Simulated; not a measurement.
## V2COS MXene monolayer: dipole of the cell against applied field, fitted and tested on a withheld row

System: V2COS MXene monolayer, 1 S, 2 V, 1 C and 1 O in the cell. Cell as run: a = 2.869, b = 2.869, c = 22.905 Å, angles 90.0, 90.0, 120.0°, 5 atoms. From the study “V2COS MXene monolayer in a perpendicular field”.

Method: plane-wave DFT, RPBE+U-D3(BJ), built-in PAW (set soft_1); response to a field along the normal, atoms held; PAW set soft_1. The program's warnings: filled band counts differ across k points, stability check not made and vacuum below Fermi. There is no gap over 0.03 eV, with or without the field.

The table, with one value held back:

```csv
applied field (V/Å),dipole of the cell (e·Å)
-0.2,-0.1136
-0.1,-0.0881
0,-0.0625
0.1,-0.0369
0.2,?
0.35,0.0271
```

Q: What dipole of the cell should the row at applied field = 0.2 V/Å hold? Fit a suitable law to the other rows.

**Law.** In a weak field the induced dipole is proportional to the field, so the points should lie on a straight line whose intercept is the permanent dipole. In symbols, p = c0 + c1 F, with dipole of the cell in e·Å.

**Fit.** Least squares on 5 rows: the means are 0.03 for F and -0.0548 for the value; the sums about the means are Sxx = 0.178 and Sxy = 0.045545. So c1 = Sxy/Sxx = 0.255871 and c0 = -0.0548 − c1 × 0.03 = -0.062476.

```csv
applied field (V/Å),computed,fit,computed − fit
-0.2,-0.1136,-0.11365,0.00005
-0.1,-0.0881,-0.08806,-0.00004
0,-0.0625,-0.06248,-0.00002
0.1,-0.0369,-0.03689,-0.00001
0.35,0.0271,0.02708,0.00002
```

The slope, 0.256 e Å²/V, is the response of the cell; times 14.40 eV Å it is a polarisability volume α of 3.68 Å³. Over the cell's area of 7.127 Å², 4πα/A = 6.5 Å, which in a slab model is d (1 − 1/ε).

**Prediction.** At applied field = 0.2 V/Å the law predicts -0.01130 e·Å. The computed value is -0.0113 e·Å, within one unit of its last digit of the prediction. The row lies between fitted rows, so this is an interpolation. The miss is of the size of the rounding of the printed values.

Wall times in the study that this comes from, which may hold more runs than are used here (RPBE+U-D3(BJ), spin-polarised, V2CSO, 5 atoms, k-mesh 18×18×1, cutoff 420 eV), all on 4 threads of Arm Neoverse V1, shared host:

| run | runs | wall time |
| --- | --- | --- |
| SCF, bands and DOS | 2 | 2.7 to 2.8 min each |
| SCF and bands | 4 | 2.6 to 2.8 min each |

[Logs are printed without paths, hosts, clocks, repeated set-up lines and the standing remarks that a program may print on its own settings, such as how far it seeks lower states.]

[Hosts, paths, dates, database ids (printed as entryN), source tags and the programs' standing remarks are cut or masked in the printed files.]

[Maps of the electrostatic potential energy from the program leave out the sawtooth potential of an applied field or a dipole correction, so their vacuum need not be flat; planar profiles and work functions include it.]
